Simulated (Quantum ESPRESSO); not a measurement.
# Dipole at the next field: Ti2NO2 MXene, 1 layer

How the rows were computed: Quantum ESPRESSO 7.5, PBE, GBRV ultrasoft; sawtooth field along the normal with dipole correction, ions clamped, threshold 1e-9 Ry; cell area 7.787 Å².

| field (V/Å) | dipole (e Å a cell) |
| --- | --- |
| 0 | 0.00000 |
| 0.1 | 0.02351 |
| 0.2 | 0.04705 |

**Question.** What is the dipole at 0.4 V/Å, and what electrostatic thickness 4πα/A follows from the rows?

By hand: The slope is (0.04705 − (0.00000))/0.2 = 0.2352 e Å²/V, so 4πα/A = 180.95 × 0.2352/7.787 = 5.47 Å. Linear response gives p = 0.00000 + 0.2352 × (0.4) = 0.09410 e Å; a parabola through the three rows gives 0.09422.

**The withheld run.** p = 0.09410 e Å. The line misses by 0.0 % of the induced dipole and the parabola by 0.1 %. The response is linear over this range.

Caveats: Electrons alone respond; local and semilocal functionals tend to overscreen.

Measured cost of this study's runs, whether or not they are used above (Quantum ESPRESSO's pw.x, SCF, PBE, Ti2NO2, 5 atoms, k-mesh 12×12×1, cutoff 40 Ry): 4 runs, 82 s to 1.9 min each, on 4 MPI ranks of Arm Neoverse V1, shared host.
